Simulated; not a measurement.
# Stack of In2S2 under alpha-Al2Se3 ferroelectric layer, shifted by a third of the diagonal in a perpendicular field, part 2 of 2

Aim: how the stack of In2S2 under alpha-Al2Se3 ferroelectric layer, shifted by a third of the diagonal screens a field along its normal, and what the field does to its bands. A positive field points along +c.

Plane-wave DFT, PBE-D3(BJ), built-in PAW.

So far. Step 2 (Relaxing the slab): The lattice constant a goes from 3.845 to 3.791 Å.

## (3) Single point, field 0, start network

A sawtooth potential applies the field, turning back in the middle of the vacuum. With the dipole correction the typed value is the field outside the slab. The induced dipole is small, so the SCF threshold is tight.

The cell differs from the one that the last finished run ended in (c 60.375 → 33.196 Å).

Input file input.yaml:

```yaml
crystal:
  lattice:
    - [3.7910160103, 0.0, 0.0]
    - [-1.8955080051, 3.2831161711, 0.0]
    - [0.0, 0.0, 33.1963183758]
  atoms:
    - { symbol: S, position: [0.3333333333, 0.6666666667, 0.2711144018] }
    - { symbol: In, position: [0.0, 0.0, 0.3085308841] }
    - { symbol: In, position: [0.0, 0.0, 0.3926587796] }
    - { symbol: S, position: [0.3333333333, 0.6666666667, 0.4300500532] }
    - { symbol: Se, position: [0.3333333333, 0.6666666667, 0.5419999989] }
    - { symbol: Al, position: [0.6666666667, 0.3333333333, 0.5756437838] }
    - { symbol: Se, position: [0.6666666667, 0.3333333333, 0.6453460922] }
    - { symbol: Al, position: [0.0, 0.0, 0.6923121614] }
    - { symbol: Se, position: [0.3333333333, 0.6666666667, 0.7288855982] }
kpoints:
  mp_grid: { grid: [12, 12, 1] }
  band_path:
    path: [[0, 0, 0], [0.5, 0, 0], [0.33333333, 0.33333333, 0], [0, 0, 0]]
    npoints: 16
hamiltonian:
  xc: pbe
  dispersion: d3bj
scf:
  occupations: { method: fermi_dirac, width: 0.02585 }
  convergence: { dr2_threshold: 1.0e-10 }
efield:
  axis: 3
  dipole_correction: true
  ramp_position: 0.97
  ramp_width: 0.06
  amplitude: 0
output:
  dos: { projected: true, e_range: [-6, 5] }
  write_potential: true
  write_density: true
  volumetric_format: npy
  elf: true
```

The run is started by

```bash
$ dft run input.yaml --threads 4 --pin off --max-ram 8192MiB --backend cpu --events-out ev --progress --plain --runs-dir out
```

Numbers of over 12 decimals in the logs are rounded to 6 here.

The program printed:

```text
[...]
Crystal: 9 atoms, lattice volume = 413.173 Å³
Basis set: ecut = 420 eV, 8067 PW (Γ)
Bands: 56, of which v1, the nominal top of the filled ones, is band 46 counted from 1 (45 counted from 0)
Symmetry: 6 space group operations
[...]
k-points: 19 of 144 (time reversal used)
[...]
SCF iter   1: F=—  HF=-30490.589210 eV  |F-HF|=—  |Δ(HF+E_count)|=         —  Δρ=1.94e-3  dr2=2.68e-1  ethr=1.77e-3  p=0.018 e·Å  D=8.08e-3 V/Å  ΔV_dip=-0.27 eV  dr2_dipole=2.02e-1  V_vac-E_F(+/−)=5.24/5.50 eV  ⟨swp⟩=9.3  Hψ=4976  notcnv=0  defer=2
efield: sawtooth ramp at fractional position 0.9700 (set: `efield.ramp_position`, or a place that a band, a saddle search or an elastic batch's reference lends), width 0.0600; the density the first Hamiltonian is built on has a dipole p = 0.018 e·Å; the dipole correction subtracts the counter field D = 8.08e-3 V/Å, which shifts the + side's vacuum level by -0.27 eV against the − side's; the planar-averaged density in the ramp window peaks in size at 1.1e-5 e/Å³
[...]
SCF iter   2: F=—  HF=-30490.591585 eV  |F-HF|=—  |Δ(HF+E_count)|=   2.38e-3  Δρ=3.19e-3  dr2=4.41e-1  ethr=2.91e-4  p=-0.188 e·Å  D=-8.22e-2 V/Å  ΔV_dip=2.73 eV  dr2_dipole=2.71e-1  V_vac-E_F(+/−)=6.63/3.90 eV  ⟨swp⟩=4.2  Hψ=1707  notcnv=0  defer=53
[...]
SCF iter  14: F=-30490.536157 eV  HF=-30490.536157 eV  |F-HF|=1.09e-10  |Δ(HF+E_count)|=  5.82e-11  Δρ=6.68e-8  dr2=3.64e-11  ethr=1.00e-12  p=-0.116 e·Å  D=-5.07e-2 V/Å  ΔV_dip=1.68 eV  dr2_dipole=2.41e-13  V_vac-E_F(+/−)=6.25/4.56 eV  ⟨swp⟩=16.6  Hψ=3442  notcnv=0
SCF 1 converged in 14 iterations: F = -30490.536157 eV  dr2 = 3.64e-11
[...]
NSCF: frozen V_eff on 49 k-points
efield: sawtooth ramp at fractional position 0.9700 (kept from the solve that this one continues, or follows in the run), width 0.0600; the density the first Hamiltonian is built on has a dipole p = -0.116 e·Å; the dipole correction subtracts the counter field D = -5.07e-2 V/Å, which shifts the + side's vacuum level by +1.68 eV against the − side's; the planar-averaged density in the ramp window peaks in size at 3.4e-6 e/Å³
[...]
SCF converged after 14 iterations
Free energy (F): -30490.536157 eV
[...]
Internal energy: -30490.536156 eV  (E = F + TS)
E sigma→0 (E₀):  -30490.536157 eV
Entropy (-TS):   -0.000001 eV (-0.000 meV/atom)
Fermi energy:    1.351268 eV
Dipole field:    D = -0.050723 V/Å  (p = -0.115817 e·Å, saw-weighted, corrected)
Work function:   Φ+ = 6.2480 eV   Φ− = 4.5641 eV
Levels:          The Fermi level and band energies are counted from a zero that moves with the ramp; work functions are not
[...]
--- Band table (eV; the first three rows and the last of 19) ---
  k-point 0: bands = [... 42 lower, 0.5874, 0.5874, 1.0001, 1.0001, 1.5802, 2.8489, 3.0991, 4.1368, ... 6 higher]
  k-point 1: bands = [... 42 lower, 0.3208, 0.3893, 0.7001, 1.0585, 1.8792, 3.2670, 3.4610, 4.4958, ... 6 higher]
  k-point 2: bands = [... 42 lower, -0.0567, 0.0245, 0.4024, 1.0562, 2.3723, 3.6603, 3.8079, 4.5030, ... 6 higher]
  k-point 18: bands = [... 42 lower, -1.4555, -1.3291, -0.7848, 0.7903, 2.0637, 3.0303, 3.3827, 3.6363, ... 6 higher]
```

It took 53 s on 4 threads of AMD EPYC (Zen 3), shared host; peak memory 1.3 GiB.

This step gave:

- dipole along the normal: -0.1158 e·Å
- gap along the path: 0.5077 eV
- smallest direct gap along the path: 0.5801 eV
- step between the vacuum levels: 1.684 eV
- ionisation energy, upper face: 6.527 eV
- electron affinity, upper face: 6.019 eV
- ionisation energy, lower face: 4.843 eV
- gap, the smaller of path and mesh: 0.5077 eV

Running mean over a fixed 2.5 Å (it still follows the layers) of the planar mean; the ramp of the sawtooth is left out. Table of electron's electrostatic potential energy less the Fermi level by z:

| z (Å) | electron's electrostatic potential energy less the Fermi level (eV) |
| --- | --- |
| 3.5 | 4.56 |
| 4.0 | 4.56 |
| 4.5 | 4.56 |
| 5.0 | 4.56 |
| 5.5 | 4.56 |
| 6.0 | 4.54 |
| 6.5 | 4.46 |
| 7.0 | 4.08 |
| 7.5 | 2.70 |
| 8.0 | 0.539 |
| 8.5 | -2.00 |
| 9.0 | -4.68 |
| 9.5 | -6.87 |
| 10.0 | -7.02 |
| 10.5 | -5.63 |
| 11.0 | -4.07 |
| 11.5 | -3.38 |
| 12.0 | -3.57 |
| 12.5 | -4.72 |
| 13.0 | -6.36 |
| 13.5 | -7.28 |
| 14.0 | -6.09 |
| 14.5 | -3.53 |
| 15.0 | -0.934 |
| 15.5 | 1.34 |
| 16.0 | 2.69 |
| 16.5 | 2.18 |
| 17.0 | 0.534 |
| 17.5 | -1.67 |
| 18.0 | -3.44 |
| 18.5 | -4.40 |
| 19.0 | -3.84 |
| 19.5 | -2.65 |
| 20.0 | -1.54 |
| 20.5 | -0.972 |
| 21.0 | -0.945 |
| 21.5 | -1.59 |
| 22.0 | -2.45 |
| 22.5 | -3.10 |
| 23.0 | -3.33 |
| 23.5 | -3.03 |
| 24.0 | -2.05 |
| 24.5 | -0.410 |
| 25.0 | 1.72 |
| 25.5 | 3.63 |
| 26.0 | 5.15 |
| 26.5 | 5.99 |
| 27.0 | 6.19 |
| 27.5 | 6.23 |
| 28.0 | 6.25 |
| 28.5 | 6.25 |
| 29.0 | 6.25 |
| 29.5 | 6.25 |

The density of states has structure finer than the step of the table below, so its rows give means over 0.2 eV, whole bins alone (the curve runs from -6 to 2.22 eV). Peaks (eV: height): -5.94: 9.73, -4.59: 10.7, -4.37: 13.1, -3.85: 12.9, -3.77: 10.6, -3.41: 15.1, -0.71: 16.5.

The density of states by energy, zero at the Fermi level of the run, which the smearing sets inside the gap; means over each step:

| energy (eV) | density of states (states/eV a cell) |
| --- | --- |
| -5.8 | 1.53 |
| -5.6 | 3.00 |
| -5.4 | 2.04 |
| -5.2 | 1.89 |
| -5.0 | 2.43 |
| -4.8 | 2.20 |
| -4.6 | 7.09 |
| -4.4 | 6.64 |
| -4.2 | 5.35 |
| -4.0 | 6.07 |
| -3.8 | 8.83 |
| -3.6 | 8.34 |
| -3.4 | 10.0 |
| -3.2 | 5.24 |
| -3.0 | 5.46 |
| -2.8 | 6.83 |
| -2.6 | 7.73 |
| -2.4 | 5.86 |
| -2.2 | 4.70 |
| -2.0 | 4.98 |
| -1.8 | 2.72 |
| -1.6 | 2.37 |
| -1.4 | 2.41 |
| -1.2 | 2.72 |
| -1.0 | 4.53 |
| -0.8 | 3.76 |
| -0.6 | 5.81 |
| -0.4 | 1.66 |
| -0.2 | 0.0971 |
| 0.0 | 0 |
| 0.2 | 0.0122 |
| 0.4 | 0.160 |
| 0.6 | 1.12 |
| 0.8 | 2.75 |
| 1.0 | 2.71 |
| 1.2 | 3.61 |
| 1.4 | 4.19 |
| 1.6 | 3.38 |
| 1.8 | 1.79 |
| 2.0 | 2.96 |

Projected DOS per atom over height of the atomic layer and energy from the Fermi level. Layers: S In In S Se Al Se Al Se from below.

Values in states/eV, 22 rows by 9 columns, each cell a mean:
```
0.07 0.25 0.25 0.07 0.43 0.96 0.08 0.43 0.18
0.37 0.68 0.68 0.37 0.17 0.41 0.01 0.12 0.05
0.71 1.10 1.11 0.71 0.01 0.03 0.01 0.00 0.00
0.53 0.77 0.78 0.53 0.01 0.01 0.00 0.00 0.00
0.14 0.17 0.18 0.14 0.00 0.00 0.00 0.00 0.00
0.00 0.00 0.00 0.00 0.00 0.00 0.00 0.00 0.00
0.00 0.00 0.00 0.00 0.01 0.01 0.20 0.05 0.37
0.00 0.00 0.00 0.00 0.12 0.10 1.84 0.14 2.87
0.00 0.00 0.00 0.00 0.12 0.12 0.88 0.16 2.06
0.01 0.01 0.01 0.02 0.15 0.06 0.82 0.22 1.14
0.14 0.05 0.05 0.16 0.20 0.06 0.82 0.25 0.86
0.69 0.30 0.31 0.73 0.34 0.07 1.01 0.39 0.83
0.92 0.42 0.45 0.92 1.29 0.17 1.09 0.48 0.77
1.20 0.42 0.47 1.09 1.56 0.24 0.69 0.41 0.61
1.53 0.28 0.28 1.45 1.28 0.34 0.29 0.22 0.37
2.34 0.50 0.44 2.04 1.54 0.50 0.77 0.42 0.58
1.45 0.48 0.43 1.57 1.45 0.43 0.56 0.29 0.38
0.62 0.28 0.27 0.65 1.22 0.61 1.49 0.60 0.47
0.92 0.58 0.66 1.15 0.59 0.24 0.20 0.14 0.13
0.40 0.20 0.21 0.43 0.28 0.14 0.24 0.21 0.20
0.20 0.10 0.10 0.20 0.14 0.13 0.57 0.61 0.50
0.21 0.12 0.12 0.21 0.35 0.36 0.63 0.35 0.32
```
Columns: height of the atomic layer (Å) from 9 to 24.2 (not evenly spaced); rows upwards: energy from the Fermi level (eV) from -5.96 to 2.14.

Electronic bands along the path, in eV, zero at the Fermi level of the run, which the smearing sets inside the gap:

| point | band 43 | band 44 | band 45 | band 46 | band 47 | band 48 | band 49 | band 50 |
| --- | --- | --- | --- | --- | --- | --- | --- | --- |
| Γ | -0.76 | -0.76 | -0.35 | -0.35 | 0.23 | 1.50 | 1.75 | 2.79 |
| halfway | -1.85 | -1.69 | -0.99 | -0.40 | 1.29 | 1.53 | 2.15 | 2.87 |
| M | -2.53 | -2.24 | -1.01 | -0.68 | 0.54 | 0.94 | 1.43 | 1.90 |
| halfway | -2.69 | -2.58 | -1.60 | -0.66 | 0.82 | 1.38 | 2.07 | 2.71 |
| K | -2.81 | -2.68 | -2.14 | -0.56 | 0.71 | 1.68 | 2.03 | 2.29 |
| halfway | -2.01 | -1.43 | -1.12 | -0.80 | 1.53 | 1.79 | 2.86 | 3.12 |
| Γ | -0.76 | -0.76 | -0.35 | -0.35 | 0.23 | 1.50 | 1.75 | 2.79 |

Valence density in the ca plane at fractional y = 0.667, with atoms of S and Se within 0.2 Å of it. It is the smooth field of the valence electrons, not physical close to the nuclei.

Ten steps, logarithmic in the rise over the least value, from '0' (0 e/Å³) to '9' (31 e/Å³), each cell a mean:
```
00001111000001110000000000000000000111110000
00000111000011110000000000000000000111111000
00001111000001111000000000001100000111110001
01111110000000111110000000111110000001000111
12222110000000122221000001343210000000000123
23223210000000123232100012587421000000000125
23213210000000122123100013798521000000000136
23333210000000123232100012576310000000000125
12222110000000122221000001233210000000000112
00111110000000111110000000111110000011100011
```
Columns run along c (16.0 Å, from fractional 0.25 to 0.73 of the cell), rows up along a (3.8 Å). Atoms in or near the plane, at fractional coordinates: S at (0.27, 0.33), S at (0.43, 0.33), Se at (0.54, 0.33).

ELF in the ca plane at fractional y = 0.667, with atoms of S and Se within 0.2 Å of it. It is the smooth field of the valence electrons, not physical close to the nuclei.

Ten even steps from '0' (0.00) to '9' (0.92), each cell a mean:
```
11222222344322222221000001234543245688864344
00011122345422211100000000012332346788875322
23332222344322223332100012345553235678864345
67876422222222357877510157778874213456532478
99888742110113588899830378878875201122112578
99547852000013786379940489745775200000002676
98216862000014783059940489623675200000002675
99658852000013687579940389855775200000002677
89988642111112578999720278888875101223212588
57775322223222246776410146777874223566632477
```
Columns run along c (16.0 Å, from fractional 0.25 to 0.73 of the cell), rows up along a (3.8 Å). Atoms in or near the plane, at fractional coordinates: S at (0.27, 0.33), S at (0.43, 0.33), Se at (0.54, 0.33).

Electrostatic potential energy in the ca plane at fractional y = 0.667, with atoms of S and Se within 0.2 Å of it. With pseudopotentials it is smooth inside the atoms' cores, unlike the true potential.

Ten even steps from '0' (-23 eV) to '9' (7 eV), each cell a mean:
```
67888765678899999999887667888877777778999999
56788765578899999999887666888767776678999999
67888766678899999998887667888877777788899999
78888877776789999987656778899888888876679999
88888888731148999974112688999999998742236999
88999888500006899852341378999999998524524899
89999988400005899842552278999999998425643899
88999888500016899851331378999999998623424899
88888888742258999974213688999999998752237999
77888877777789999988767778899888888877789999
```
Columns run along c (16.0 Å, from fractional 0.32 to 0.80 of the cell; values clipped at the 3rd and 97th percentile), rows up along a (3.8 Å). Atoms in or near the plane, at fractional coordinates: S at (0.43, 0.33), Se at (0.54, 0.33), Se at (0.73, 0.33).

The gap is 0.51 eV, with the valence edge 6.53 eV and the conduction edge 6.02 eV under the upper vacuum level.

## (4) Single point, field 0.1 V/Å

Changes to input.yaml since step 3:

```diff
@@ -29,7 +29,6 @@
   dipole_correction: true
-  ramp_position: 0.97
-  ramp_width: 0.06
-  amplitude: 0
+  ramp_position: 0.9669
+  ramp_width: 0.0708
+  amplitude: 0.1
 output:
-  dos: { projected: true, e_range: [-6, 5] }
   write_potential: true
@@ -37,2 +36 @@
   volumetric_format: npy
-  elf: true
```

The program printed:

```text
[...]
Crystal: 9 atoms, lattice volume = 413.173 Å³
Basis set: ecut = 420 eV, 8067 PW (Γ)
Bands: 56, of which v1, the nominal top of the filled ones, is band 46 counted from 1 (45 counted from 0)
Symmetry: 6 space group operations
[...]
k-points: 19 of 144 (time reversal used)
[...]
k-point 0: bands = [... 42 lower, 0.6772, 0.6772, 1.1032, 1.1032, 1.4822, 2.8714, 3.0312, 4.2312, ... 6 higher]
  k-point 1: bands = [... 42 lower, 0.4174, 0.4818, 0.8003, 1.1588, 1.7793, 3.2710, 3.4119, 4.5884, ... 6 higher]
  k-point 2: bands = [... 42 lower, 0.0298, 0.1187, 0.5053, 1.1546, 2.2712, 3.5760, 3.8472, 4.4059, ... 6 higher]
  k-point 18: bands = [... 42 lower, -1.4934, -1.2834, -0.6875, 0.8940, 1.9626, 2.9368, 3.4508, 3.5354, ... 6 higher]
[key lines of the parts left out:]
SCF converged after 18 iterations
Free energy (F): -30490.529751 eV
Fermi energy:    1.352074 eV
Dipole field:    D = -0.005318 V/Å  (p = -0.012142 e·Å, saw-weighted, corrected)
```

Wall time 60 s (4 threads); peak memory 1.2 GiB.

The dipole is -0.0121 e·Å, 0.104 e·Å from its value without field, and the gap 0.311 eV.

## (5) Atoms held, field -0.1 V/Å

Changes to input.yaml since step 4:

```diff
@@ -31,3 +31,3 @@
   ramp_width: 0.0708
-  amplitude: 0.1
+  amplitude: -0.1
 output:
```

The program printed:

```text
[...]
Crystal: 9 atoms, lattice volume = 413.173 Å³
Basis set: ecut = 420 eV, 8067 PW (Γ)
Bands: 56, of which v1, the nominal top of the filled ones, is band 46 counted from 1 (45 counted from 0)
Symmetry: 6 space group operations
[...]
k-points: 19 of 144 (time reversal used)
[...]
k-point 0: bands = [... 42 lower, 0.4858, 0.4858, 0.8852, 0.8852, 1.6725, 2.7933, 3.1854, 4.0302, ... 6 higher]
  k-point 1: bands = [... 42 lower, 0.2136, 0.2848, 0.5885, 0.9466, 1.9733, 3.2136, 3.5443, 4.3908, ... 6 higher]
  k-point 2: bands = [... 42 lower, -0.1478, -0.0817, 0.2883, 0.9461, 2.4677, 3.6747, 3.8221, 4.4755, ... 6 higher]
  k-point 18: bands = [... 42 lower, -1.3772, -1.3595, -0.8937, 0.6749, 2.1596, 3.1040, 3.3180, 3.7319, ... 6 higher]
[key lines of the parts left out:]
SCF converged after 17 iterations
Free energy (F): -30490.552899 eV
Fermi energy:    1.341881 eV
Dipole field:    D = -0.095901 V/Å  (p = -0.218975 e·Å, saw-weighted, corrected)
```

It took 56 s on 4 threads; peak memory 1.2 GiB.

The dipole is -0.219 e·Å, -0.103 e·Å from its value without field, and the gap 0.711 eV.

## (6) Response, atoms held

This step: plane-wave DFT, PBE-D3(BJ), built-in PAW; response to a field along the normal, atoms held.

The dipoles give the slope, and the difference of two potentials shows where the field is screened.

This step gave:

| Property | Result |
| --- | --- |
| equivalent conductor thickness p/(ε₀AE) | 15.04 Å |
| distance between the outer atoms | 15.20 Å |

Table of dipole of the cell by applied field:

```
applied field (V/Å)  dipole of the cell (e·Å)
            -0.1000                    -0.219
             0.0000                    -0.116
             0.1000                   -0.0121
```

Local field over the applied field, running mean. From the potentials at -0.1 and 0.1 V/Å; running mean over 2.8 Å. The local field over applied field by z:

| z (Å) | local field over applied field |
| --- | --- |
| 4.5 | 0.999 |
| 5.0 | 0.997 |
| 5.5 | 0.989 |
| 6.0 | 0.969 |
| 6.5 | 0.918 |
| 7.0 | 0.816 |
| 7.5 | 0.671 |
| 8.0 | 0.509 |
| 8.5 | 0.346 |
| 9.0 | 0.209 |
| 9.5 | 0.124 |
| 10.0 | 0.0863 |
| 10.5 | 0.0737 |
| 11.0 | 0.0826 |
| 11.5 | 0.0986 |
| 12.0 | 0.0900 |
| 12.5 | 0.0707 |
| 13.0 | 0.0690 |
| 13.5 | 0.0855 |
| 14.0 | 0.134 |
| 14.5 | 0.226 |
| 15.0 | 0.341 |
| 15.5 | 0.432 |
| 16.0 | 0.469 |
| 16.5 | 0.449 |
| 17.0 | 0.369 |
| 17.5 | 0.258 |
| 18.0 | 0.171 |
| 18.5 | 0.130 |
| 19.0 | 0.116 |
| 19.5 | 0.110 |
| 20.0 | 0.107 |
| 20.5 | 0.0932 |
| 21.0 | 0.0730 |
| 21.5 | 0.0672 |
| 22.0 | 0.0658 |
| 22.5 | 0.0635 |
| 23.0 | 0.0761 |
| 23.5 | 0.104 |
| 24.0 | 0.155 |
| 24.5 | 0.254 |
| 25.0 | 0.403 |
| 25.5 | 0.568 |
| 26.0 | 0.726 |
| 26.5 | 0.858 |
| 27.0 | 0.940 |
| 27.5 | 0.978 |
| 28.0 | 0.992 |
| 28.5 | 0.998 |

Electrons, planar mean, per unit field. Induced electron density against z:

z (Å), induced electron density (e/Å³ per V/Å) and a bar from the least value:
```
      4.5    0.00000 ##############
      5.0    0.00001 ##############
      5.5    0.00004 ##############
      6.0    0.00011 ###############
      6.5    0.00033 ################
      7.0    0.00091 ##################
      7.5    0.00215 ########################
      8.0    0.00355 ##############################
      8.5    0.00249 #########################
      9.0    0.00078 ##################
      9.5    0.00048 ################
     10.0   -0.00070 ###########
     10.5   -0.00078 ###########
     11.0    0.00075 ##################
     11.5    0.00041 ################
     12.0   -0.00079 ###########
     12.5   -0.00003 ##############
     13.0    0.00106 ###################
     13.5    0.00005 ##############
     14.0   -0.00057 ############
     14.5   -0.00107 #########
     15.0   -0.00310 
     15.5   -0.00232 ####
     16.0   -0.00020 #############
     16.5    0.00183 ######################
     17.0    0.00306 ############################
     17.5    0.00158 #####################
     18.0    0.00067 #################
     18.5   -0.00002 ##############
     19.0   -0.00175 ######
     19.5   -0.00041 ############
     20.0    0.00136 ####################
     20.5    0.00075 ##################
     21.0    0.00036 ################
     21.5    0.00017 ###############
     22.0   -0.00146 ########
     22.5   -0.00068 ###########
     23.0    0.00145 #####################
     23.5    0.00038 ################
     24.0   -0.00069 ###########
     24.5   -0.00122 #########
     25.0   -0.00318 
     25.5   -0.00311 
     26.0   -0.00162 #######
     26.5   -0.00066 ###########
     27.0   -0.00024 #############
     27.5   -0.00008 ##############
     28.0   -0.00003 ##############
     28.5   -0.00001 ##############
```

The smaller of the gaps on the path and on the k-mesh, counted as 0 under 0.03 eV. Gap against applied field:

```
applied field (V/Å)  gap (eV)
            -0.1000     0.711
             0.0000     0.508
             0.1000     0.311
```

By hand: between -0.1 and 0.1 V/Å the dipole changes by 0.2068 e·Å, a slope of 1.034 e·Å²/V. A perfect conductor of thickness t has p = ε₀AEt, so t = 180.95 × 1.034 / 12.446 = 15.04 Å (e/ε₀ = 180.95 V·Å, A in Å²).

The induced dipole is that of a conductor 15.04 Å thick.

## (7) Outcome

```
gap without field                          : 0.508 eV
ionisation energy, upper face              : 6.53 eV
electron affinity, upper face              : 6.02 eV
step between the vacuum levels             : 1.68 eV
equivalent conductor thickness, atoms held : 15.0 Å
```

The induced dipole equals that of a perfect conductor 15.04 Å thick, while the outer atoms lie 15.20 Å apart; an out-of-plane ε follows only once a thickness t is chosen, by 1 − 1/ε = 15.04 Å / t. The two faces differ: the vacuum level above lies 1.68 eV higher than the one below. The gap goes from 0.51 eV to 0.71 eV at -0.1 V/Å. With the field reversed the gap is 0.31 eV at 0.1 V/Å. Semilocal functionals give gaps that are too small, and excitons are not included. Spin-orbit coupling is left out, which matters for the bands of elements this heavy.

[Logs are printed without paths, hosts, clocks, repeated set-up lines and the standing remarks that a program may print on its own settings, such as how far it seeks lower states.]

[Hosts, paths, dates, database ids (printed as entryN), source tags and the programs' standing remarks are cut or masked in the printed files.]

[Maps of the electrostatic potential energy from the program leave out the sawtooth potential of an applied field or a dipole correction, so their vacuum need not be flat; planar profiles and work functions include it.]

[The density of states shown here was stored with 400 of the rows of the run's finer table, so its peaks can read low, often by over a quarter, or be missed, and its means over a window can be off by a tenth or more.]
